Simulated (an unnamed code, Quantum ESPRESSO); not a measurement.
# 1T-SnI2, 1 layer: simulated STM images, part 2 of 4

What would a tunnelling microscope show on 1T-SnI2, 1 layer at either bias?

Quantum ESPRESSO 7.5; plane-wave DFT, PBE, GBRV ultrasoft pseudopotentials; geometry and cross-check by the unnamed code with PAW datasets.

So far. Step 2 (Relaxation with the unnamed code): The relaxation lowers the energy by 1237 meV an atom.

## 3. Self-consistent run

Both faces are alike, so no dipole correction is needed.

Level of this step: plane-wave DFT, PBE, GBRV ultrasoft pseudopotentials (Quantum ESPRESSO 7.5).

The input, scf.in:

```
&control
  prefix = 'scf'
  outdir = './out'
  pseudo_dir = './pseudo'
  calculation = 'scf'
  tprnfor = .true.
/
&system
  ibrav = 0
  nat = 3
  ntyp = 2
  ecutwfc = 40
  ecutrho = 200
  occupations = 'smearing'
  smearing = 'gaussian'
  degauss = 0.01
/
&electrons
  conv_thr = 1e-07
  mixing_beta = 0.4
  electron_maxstep = 120
  mixing_mode = 'local-TF'
/
ATOMIC_SPECIES
  I   126.9045  i_pbe_v1.uspp.F.UPF
  Sn  118.7100  sn_pbe_v1.4.uspp.F.UPF
CELL_PARAMETERS angstrom
  4.59000000001699 0.00000000000000 0.00000000000000
  -2.29500000000849 3.97505660338529 0.00000000000000
  0.00000000000000 0.00000000000000 17.78885438200000
ATOMIC_POSITIONS crystal
  I   0.666666666667 0.333333333333 0.396415435237
  Sn  0.000000000000 0.000000000000 0.500000000000
  I   0.333333333333 0.666666666667 0.603584564763
K_POINTS automatic
  6 6 1 0 0 0
```

On the command line:

```sh
> OMP_NUM_THREADS=1 mpirun -n 2 pw.x -nk 2 -in scf.in > scf.out
```

Log:

```text
Program PWSCF v.7.5 starts
[citation notice left out]

     Parallel version (MPI & OpenMP), running on       2 processor cores
     Number of MPI processes:                 2
     Threads/MPI process:                     1

     MPI processes distributed on     1 nodes
[...]
Current dimensions of program PWSCF are:
     Max number of different atomic species (ntypx) = 10
     Max number of k-points (npk) =  40000
     Max angular momentum in pseudopotentials (lmaxx) =  4
     Message from routine setup:
     using ibrav=0 with symmetry is DISCOURAGED, use correct ibrav instead

     K-points division:     npool     =       2
     Subspace diagonalization in iterative solution of the eigenvalue problem:
     a serial algorithm will be used

     G-vector sticks info
     --------------------
     sticks:   dense  smooth     PW     G-vecs:    dense   smooth      PW
     Sum        1039     835    241               104785    74793   11701

     Using Slab Decomposition

     bravais-lattice index     =            0
     lattice parameter (alat)  =       8.6738  a.u.
     unit-cell volume          =    2190.2848 (a.u.)^3
     number of atoms/cell      =            3
     number of atomic types    =            2
     number of electrons       =        28.00
     number of Kohn-Sham states=           18
     kinetic-energy cutoff     =      40.0000  Ry
     charge density cutoff     =     200.0000  Ry
     scf convergence threshold =      1.0E-07
     mixing beta               =       0.4000
     number of iterations used =            8  local-TF  mixing
     Exchange-correlation=  SLA  PW   PBX  PBC
                           (   1   4   3   4   0   0   0)

     celldm(1)=   8.673843  celldm(2)=   0.000000  celldm(3)=   0.000000
     celldm(4)=   0.000000  celldm(5)=   0.000000  celldm(6)=   0.000000

     crystal axes: (cart. coord. in units of alat)
               a(1) = (   1.000000   0.000000   0.000000 )
               a(2) = (  -0.500000   0.866025   0.000000 )
               a(3) = (   0.000000   0.000000   3.875567 )

     reciprocal axes: (cart. coord. in units 2 pi/alat)
               b(1) = (  1.000000  0.577350 -0.000000 )
               b(2) = (  0.000000  1.154701  0.000000 )
               b(3) = (  0.000000 -0.000000  0.258027 )

     PseudoPot. # 1 for I  read from file:
     ./pseudo/i_pbe_v1.uspp.F.UPF
     Pseudo is Ultrasoft + core correction, Zval =  7.0
     Generated by new atomic code, or converted to UPF format
     Using radial grid of  893 points,  6 beta functions with:
                l(1) =   0
                l(2) =   0
                l(3) =   1
                l(4) =   1
                l(5) =   2
                l(6) =   2
     Q(r) pseudized with  8 coefficients,  rinner =    1.500   1.500   1.500
                                                       1.500   1.500

     PseudoPot. # 2 for Sn read from file:
     ./pseudo/sn_pbe_v1.4.uspp.F.UPF
     Pseudo is Ultrasoft + core correction, Zval = 14.0
     Generated by new atomic code, or converted to UPF format
     Using radial grid of  891 points,  6 beta functions with:
                l(1) =   0
                l(2) =   0
                l(3) =   1
                l(4) =   1
                l(5) =   2
                l(6) =   2
     Q(r) pseudized with  8 coefficients,  rinner =    1.350   1.350   1.350
                                                       1.350   1.350

     atomic species   valence    mass     pseudopotential
     I                 7.00   126.90450     I ( 1.00)
     Sn               14.00   118.71000     Sn( 1.00)

     12 Sym. Ops., with inversion, found

   Cartesian axes

     site n.     atom                  positions (alat units)
         1        I      tau(   1) = (   0.5000000   0.2886751   1.5363347  )
         2        Sn     tau(   2) = (   0.0000000   0.0000000   1.9377837  )
         3        I      tau(   3) = (  -0.0000000   0.5773503   2.3392327  )

     number of k points=     7  Gaussian smearing, width (Ry)=  0.0100
                       cart. coord. in units 2pi/alat
        k(    1) = (   0.0000000   0.0000000   0.0000000), wk =   0.0555556
        k(    2) = (   0.0000000   0.1924501   0.0000000), wk =   0.3333333
        k(    3) = (   0.0000000   0.3849002   0.0000000), wk =   0.3333333
        k(    4) = (   0.0000000  -0.5773503   0.0000000), wk =   0.1666667
        k(    5) = (   0.1666667   0.2886751   0.0000000), wk =   0.3333333
        k(    6) = (   0.1666667   0.4811252   0.0000000), wk =   0.6666667
        k(    7) = (   0.3333333   0.5773503   0.0000000), wk =   0.1111111

     Dense  grid:   104785 G-vectors     FFT dimensions: (  40,  40, 160)

     Smooth grid:    74793 G-vectors     FFT dimensions: (  36,  36, 135)

     Check: negative core charge=   -0.000002

     Initial potential from superposition of free atoms

     starting charge      26.9997, renormalised to      28.0000

     negative rho (up, down):  1.968E-04 0.000E+00
     Starting wfcs are   17 randomized atomic wfcs +    1 random wfcs

     Self-consistent Calculation

     iteration #  1     ecut=    40.00 Ry     beta= 0.40
     Davidson diagonalization with overlap
     ethr =  1.00E-02,  avg # of iterations =  5.7

     Threshold (ethr) on eigenvalues was too large:
     Diagonalizing with lowered threshold

     Davidson diagonalization with overlap
     ethr =  9.96E-04,  avg # of iterations =  1.6

     negative rho (up, down):  2.067E-05 0.000E+00

     total energy              =    -290.72842610 Ry
     estimated scf accuracy    <       0.30711369 Ry

     iteration #  2     ecut=    40.00 Ry     beta= 0.40
[...]
negative rho (up, down):  2.413E-06 0.000E+00

[...]
total energy              =    -290.61440596 Ry
     estimated scf accuracy    <       0.17578665 Ry

     iteration #  3     ecut=    40.00 Ry     beta= 0.40
[...]
negative rho (up, down):  1.130E-07 0.000E+00

[...]
total energy              =    -290.65718005 Ry
     estimated scf accuracy    <       0.00870771 Ry

     iteration #  4     ecut=    40.00 Ry     beta= 0.40
[...]
negative rho (up, down):  2.164E-08 0.000E+00

[...]
total energy              =    -290.65722290 Ry
     estimated scf accuracy    <       0.00195626 Ry

     iteration #  5     ecut=    40.00 Ry     beta= 0.40
[...]
negative rho (up, down):  1.757E-07 0.000E+00

[...]
total energy              =    -290.65725589 Ry
     estimated scf accuracy    <       0.00040511 Ry

     iteration #  6     ecut=    40.00 Ry     beta= 0.40
[...]
negative rho (up, down):  1.878E-06 0.000E+00

[...]
total energy              =    -290.65723883 Ry
     estimated scf accuracy    <       0.00057326 Ry

     iteration #  7     ecut=    40.00 Ry     beta= 0.40
[...]
negative rho (up, down):  1.843E-06 0.000E+00

[...]
total energy              =    -290.65740200 Ry
     estimated scf accuracy    <       0.00001021 Ry

     iteration #  8     ecut=    40.00 Ry     beta= 0.40
[...]
negative rho (up, down):  2.703E-05 0.000E+00

[...]
total energy              =    -290.65740252 Ry
     estimated scf accuracy    <       0.00000303 Ry

     iteration #  9     ecut=    40.00 Ry     beta= 0.40
[...]
negative rho (up, down):  4.128E-05 0.000E+00

[...]
total energy              =    -290.65740278 Ry
     estimated scf accuracy    <       0.00000066 Ry

     iteration # 10     ecut=    40.00 Ry     beta= 0.40
[...]
negative rho (up, down):  6.607E-05 0.000E+00

[...]
total energy              =    -290.65740286 Ry
     estimated scf accuracy    <       0.00000017 Ry

     iteration # 11     ecut=    40.00 Ry     beta= 0.40
[...]
negative rho (up, down):  6.791E-05 0.000E+00

[...]
End of self-consistent calculation

          k = 0.0000 0.0000 0.0000 (  9325 PWs)   bands (ev):

   -23.1630 -23.1608 -23.1608 -23.1591 -23.1591 -14.3448 -13.9343  -8.0377
    -3.6736  -3.4846  -3.4846  -3.3089  -3.3089  -2.7420  -0.3065   0.5642
     0.5642   2.8695

          k = 0.0000 0.1925 0.0000 (  9375 PWs)   bands (ev):

   -23.1627 -23.1618 -23.1603 -23.1593 -23.1583 -14.2513 -13.8875  -8.1226
    -4.3168  -3.8352  -3.8114  -3.6003  -3.2555  -2.3802   0.1771   0.7443
     0.8071   3.2041

          k = 0.0000 0.3849 0.0000 (  9363 PWs)   bands (ev):

   -23.1656 -23.1616 -23.1605 -23.1587 -23.1557 -14.0348 -13.8037  -8.3705
    -5.1684  -4.3247  -4.2100  -3.5340  -3.3400  -2.6677   0.4339   1.1498
     1.4165   3.1652

          k = 0.0000-0.5774 0.0000 (  9360 PWs)   bands (ev):

   -23.1672 -23.1617 -23.1607 -23.1579 -23.1542 -13.8890 -13.7877  -8.5342
    -5.4891  -4.3982  -4.3692  -3.5340  -3.3980  -2.9287   0.5068   1.2549
     1.5035   2.9079

          k = 0.1667 0.2887 0.0000 (  9365 PWs)   bands (ev):

   -23.1641 -23.1616 -23.1606 -23.1594 -23.1565 -14.0953 -13.8212  -8.2912
    -4.7801  -4.6415  -3.9473  -3.6189  -3.4173  -2.3711   0.6520   0.9209
     1.2274   3.5510

          k = 0.1667 0.4811 0.0000 (  9350 PWs)   bands (ev):

   -23.1658 -23.1616 -23.1608 -23.1583 -23.1553 -13.9007 -13.7768  -8.5063
    -5.2978  -4.7805  -4.4322  -3.6659  -3.4562  -2.5466   0.9202   1.1340
     1.5000   3.4392

[...]
the Fermi energy is    -1.3081 ev

!    total energy              =    -290.65740290 Ry
     estimated scf accuracy    <       0.00000002 Ry
     smearing contrib. (-TS)   =      -0.00000000 Ry
     internal energy E=F+TS    =    -290.65740290 Ry

     The total energy is F=E-TS. E is the sum of the following terms:
     one-electron contribution =    -524.53571918 Ry
     hartree contribution      =     269.64722704 Ry
     xc contribution           =    -139.67466171 Ry
     ewald contribution        =     103.90575094 Ry

     convergence has been achieved in  11 iterations

     negative rho (up, down):  6.791E-05 0.000E+00

     Forces acting on atoms (cartesian axes, Ry/au):

     atom    1 type  1   force =     0.00000000   -0.00000000    0.00073543
     atom    2 type  2   force =     0.00000000    0.00000000    0.00000000
     atom    3 type  1   force =     0.00000000    0.00000000   -0.00073543

     Total force =     0.001040     Total SCF correction =     0.000121
     SCF correction compared to forces is large: reduce conv_thr to get better values

[...]
=------------------------------------------------------------------------------=
   JOB DONE.
=------------------------------------------------------------------------------=
```

Numbers from this step:

- free energy: -3954.5954 eV
- Fermi energy: -1.308 eV

## 4. Potential by pp.x

The electrostatic potential (plot_num = 11) is written and averaged over planes.

The input, pot.in:

```
&inputpp
  prefix = 'scf'
  outdir = './out'
  filplot = 'pot.dat'
  plot_num = 11
/
```

On the command line:

```sh
> OMP_NUM_THREADS=1 mpirun -n 2 pp.x -in pot.in > pot.out
```

Log:

```text
[banner, memory and clock lines left out]
Program POST-PROC v.7.5 starts

          URL

     ./out/scf.save/

     IMPORTANT: XC functional enforced from input :
     Exchange-correlation= PBE
                           (   1   4   3   4   0   0   0)
     Any further DFT definition will be discarded
     Please, verify this is what you really want

     Check: negative core charge=   -0.000002

     negative rho (up, down):  6.791E-05 0.000E+00

     Calling punch_plot, plot_num =  11
     Writing data to file  pot.dat
     Message from routine chdens:
     namelist plot not found or invalid, exiting
```

Read from the output:

| Item | Value |
| --- | --- |
| slope of the potential above | 6.67e-5 eV/Å |
| upper vacuum line continued to the top atoms, over the Fermi level | 4.995 eV |
| slope of the potential below | -5.85e-5 eV/Å |
| lower vacuum line continued to the bottom atoms, over the Fermi level | 4.995 eV |
| vacuum level at the upper face over a Fermi level inside the gap | 4.995 eV |
| vacuum level at the lower face over a Fermi level inside the gap | 4.995 eV |

Electrostatic potential energy of an electron; zero at the Fermi level, which the smearing puts inside the gap. Potential energy, planar mean against z:

| z (Å) | potential energy, planar mean (eV) |
| --- | --- |
| 0.0 | 5.00 |
| 0.5 | 5.00 |
| 1.0 | 5.00 |
| 1.5 | 5.00 |
| 2.0 | 5.00 |
| 2.5 | 5.00 |
| 3.0 | 5.00 |
| 3.5 | 4.99 |
| 4.0 | 4.99 |
| 4.5 | 4.97 |
| 5.0 | 4.89 |
| 5.5 | 4.54 |
| 6.0 | 3.03 |
| 6.5 | -3.23 |
| 7.0 | -8.95 |
| 7.5 | -5.98 |
| 8.0 | -1.54 |
| 8.5 | -5.11 |
| 9.0 | -6.97 |
| 9.5 | -3.22 |
| 10.0 | -2.60 |
| 10.5 | -8.15 |
| 11.0 | -7.38 |
| 11.5 | 0.0471 |
| 12.0 | 3.93 |
| 12.5 | 4.75 |
| 13.0 | 4.94 |
| 13.5 | 4.98 |
| 14.0 | 4.99 |
| 14.5 | 4.99 |
| 15.0 | 5.00 |
| 15.5 | 5.00 |
| 16.0 | 5.00 |
| 16.5 | 5.00 |
| 17.0 | 5.00 |
| 17.5 | 5.00 |

The vacuum is flat to 0.1 meV/Å, so its level is well defined. Inside the slab the curve depends on the local part of the pseudopotentials; only the vacuum level has a meaning of its own.

## 5. Denser mesh at fixed density

An energy window needs more k-points and empty bands than the ground state, and tightly converged tails in the vacuum.

nscf.in is the input of step 3 with these lines changed:

```diff
@@ -1,7 +1,6 @@
 &control
-  prefix = 'scf'
+  prefix = 'nscf'
   outdir = './out'
   pseudo_dir = './pseudo'
-  calculation = 'scf'
-  tprnfor = .true.
+  calculation = 'nscf'
 /
@@ -16,5 +15,6 @@
   degauss = 0.01
+  nbnd = 21
 /
 &electrons
-  conv_thr = 1e-07
+  conv_thr = 1e-09
   mixing_beta = 0.4
@@ -22,2 +22,3 @@
   mixing_mode = 'local-TF'
+  diago_full_acc = .true.
 /
@@ -35,2 +36,2 @@
 K_POINTS automatic
-  6 6 1 0 0 0
+  18 18 1 0 0 0
```

On the command line:

```sh
> cp -r out/scf.save out/nscf.save
> cp out/scf.xml out/nscf.xml
> OMP_NUM_THREADS=1 mpirun -n 2 pw.x -nk 1 -in nscf.in > nscf.out
```

Log:

```text
[banner, memory and clock lines left out]
Program PWSCF v.7.5 starts
[citation notice left out]

[...]
Message from routine setup:
[...]
bravais-lattice index     =            0
     lattice parameter (alat)  =       8.6738  a.u.
     unit-cell volume          =    2190.2848 (a.u.)^3
     number of atoms/cell      =            3
     number of atomic types    =            2
     number of electrons       =        28.00
     number of Kohn-Sham states=           21
     kinetic-energy cutoff     =      40.0000  Ry
     charge density cutoff     =     200.0000  Ry
     Exchange-correlation=  SLA  PW   PBX  PBC
                           (   1   4   3   4   0   0   0)

[...]
PseudoPot. # 1 for I  read from file:
     ./pseudo/i_pbe_v1.uspp.F.UPF
     Pseudo is Ultrasoft + core correction, Zval =  7.0
     Generated by new atomic code, or converted to UPF format
     Using radial grid of  893 points,  6 beta functions with:
                l(1) =   0
                l(2) =   0
                l(3) =   1
                l(4) =   1
                l(5) =   2
                l(6) =   2
     Q(r) pseudized with  8 coefficients,  rinner =    1.500   1.500   1.500
                                                       1.500   1.500

     PseudoPot. # 2 for Sn read from file:
     ./pseudo/sn_pbe_v1.4.uspp.F.UPF
     Pseudo is Ultrasoft + core correction, Zval = 14.0
     Generated by new atomic code, or converted to UPF format
     Using radial grid of  891 points,  6 beta functions with:
                l(1) =   0
                l(2) =   0
                l(3) =   1
                l(4) =   1
                l(5) =   2
                l(6) =   2
     Q(r) pseudized with  8 coefficients,  rinner =    1.350   1.350   1.350
                                                       1.350   1.350

     atomic species   valence    mass     pseudopotential
     I                 7.00   126.90450     I ( 1.00)
     Sn               14.00   118.71000     Sn( 1.00)

     12 Sym. Ops., with inversion, found

[...]
number of k points=    37  Gaussian smearing, width (Ry)=  0.0100
[...]
Dense  grid:   104785 G-vectors     FFT dimensions: (  40,  40, 160)

     Smooth grid:    74793 G-vectors     FFT dimensions: (  36,  36, 135)

     Check: negative core charge=   -0.000002

     The potential is recalculated from file :
     ./out/nscf.save/charge-density

     negative rho (up, down):  6.791E-05 0.000E+00
     Starting wfcs are   17 randomized atomic wfcs +    4 random wfcs

     Band Structure Calculation
     Davidson diagonalization with overlap
     c_bands:  1 eigenvalues not converged

     ethr =  3.57E-12,  avg # of iterations = 78.4

     End of band structure calculation

          k = 0.0000 0.0000 0.0000 (  9325 PWs)   bands (ev):

   -23.1601 -23.1578 -23.1578 -23.1561 -23.1561 -14.3442 -13.9339  -8.0364
    -3.6730  -3.4839  -3.4839  -3.3083  -3.3083  -2.7412  -0.3054   0.5654
     0.5654   2.8699   3.2575   3.9004   4.5174

          k = 0.0000 0.0642 0.0000 (  9335 PWs)   bands (ev):

   -23.1600 -23.1580 -23.1577 -23.1562 -23.1561 -14.3333 -13.9282  -8.0454
    -3.6703  -3.6506  -3.5427  -3.3722  -3.2840  -2.6350  -0.2044   0.5474
     0.5973   2.9170   3.2678   3.9624   4.5407

[...]
the Fermi energy is    -1.0600 ev
     (compare with:    -1.3081 eV, computed in scf)

[...]
```

This step gave:

```
Fermi energy : -1.06 eV
```

## 6. Image for the window -1 to 0 eV

plot_num = 10 sums |ψ|² between emin and emax. In the Tersoff-Hamann picture the current is taken as proportional to this sum, best at low bias; filled states show at negative sample bias.

The input, ildos0.in:

```
&inputpp
  prefix = 'nscf'
  outdir = './out'
  filplot = 'ildos0.dat'
  plot_num = 10
  emin = -2.06
  emax = -1.06
/
```

On the command line:

```sh
> OMP_NUM_THREADS=1 mpirun -n 2 pp.x -in ildos0.in > ildos0.out
```

Log:

```text
[banner, memory and clock lines left out]
Program POST-PROC v.7.5 starts

          URL

     ./out/nscf.save/

     IMPORTANT: XC functional enforced from input :
     Exchange-correlation= PBE
                           (   1   4   3   4   0   0   0)
     Any further DFT definition will be discarded
     Please, verify this is what you really want

     Check: negative core charge=   -0.000002

     negative rho (up, down):  6.791E-05 0.000E+00

     Calling punch_plot, plot_num =  10
     Writing data to file  ildos0.dat
     Message from routine chdens:
     namelist plot not found or invalid, exiting
```

Window -1 to 0 eV. The planar mean of the window's density stays at 0 e/Å³ for height over the top atom from 1.5 to 4.9 Å.

The density is 0 e/Å³ all over the map of a1 and a2.

The density is 0 e/Å³ all over the map of a1 and a2.

(Part 2 of 4 ends here.)

[Logs are printed without paths, hosts, clocks, repeated set-up lines and the standing remarks that a program may print on its own settings, such as how far it seeks lower states.]

[Hosts, paths, dates, database ids (printed as entryN), source tags and the programs' standing remarks are cut or masked in the printed files.]

[Maps of the electrostatic potential energy from the unnamed code leave out the sawtooth potential of an applied field or a dipole correction, so their vacuum need not be flat; planar profiles and work functions include it.]
